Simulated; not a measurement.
An input for the program (In2S3 (alpha (ferroelectric) quintuple layer)):

```yaml
crystal:
  lattice:
    - [3.9280832381, 0.0, 0.0]
    - [-1.9640416191, 3.4018198724, 0.0]
    - [0.0, 0.0, 36.0]
  atoms:
    - { symbol: S, position: [0.0, 0.0, 0.5887208904] }
    - { symbol: In, position: [0.3333333333, 0.6666666667, 0.5569093653] }
    - { symbol: S, position: [0.3333333333, 0.6666666667, 0.489955579] }
    - { symbol: In, position: [0.6666666667, 0.3333333333, 0.4447571059] }
    - { symbol: S, position: [0.0, 0.0, 0.4112791096] }
  periodic: [true, true, false]
kpoints:
  mp_grid: { grid: [6, 6, 1] }
hamiltonian:
  xc: pbe
scf:
  occupations: { method: fixed }
gw:
  n_empty_bands: 266
  ecut_chi: 39.0
  qp_bands: [v2, c2]
  qp_kpoints: band_edges
  screening: { model: contour_deformation }
```

```sh
dft run input.yaml --threads 8 --pin off --max-ram 17510MiB --backend cpu --events-out ev --progress --plain --runs-dir out
```

Estimate wall time and host memory on 8 threads of Intel Xeon 6975P-C (Granite Rapids), shared host.

It took 48 s; on shared hardware allow 24 s to 97 s. Peak host memory was 5.6 GiB. The sizes that set the cost: 9529 plane waves a state, 7 irreducible k points, 288 bands summed, 217 plane waves in the screening and 8 SCF cycles.

The screening grows as filled bands × empty bands × pairs of k points, times the square of the screening basis for the matrix.

[Paths, hosts, dates, memory and timing lines, banners, echoed tables and standing remarks are left out of the program output.]

[Logs are printed without paths, hosts, clocks, repeated set-up lines and the standing remarks that a program may print on its own settings, such as how far it seeks lower states.]

[Runs of the session that timed out or met a known fault of the program may be left out.]

[Cells called generated may have been cut or substituted from an entry of the Crystallography Open Database or the Materials Project.]

[Hosts, paths, dates, database ids (printed as entryN), source tags and the programs' standing remarks are cut or masked in the printed files.]
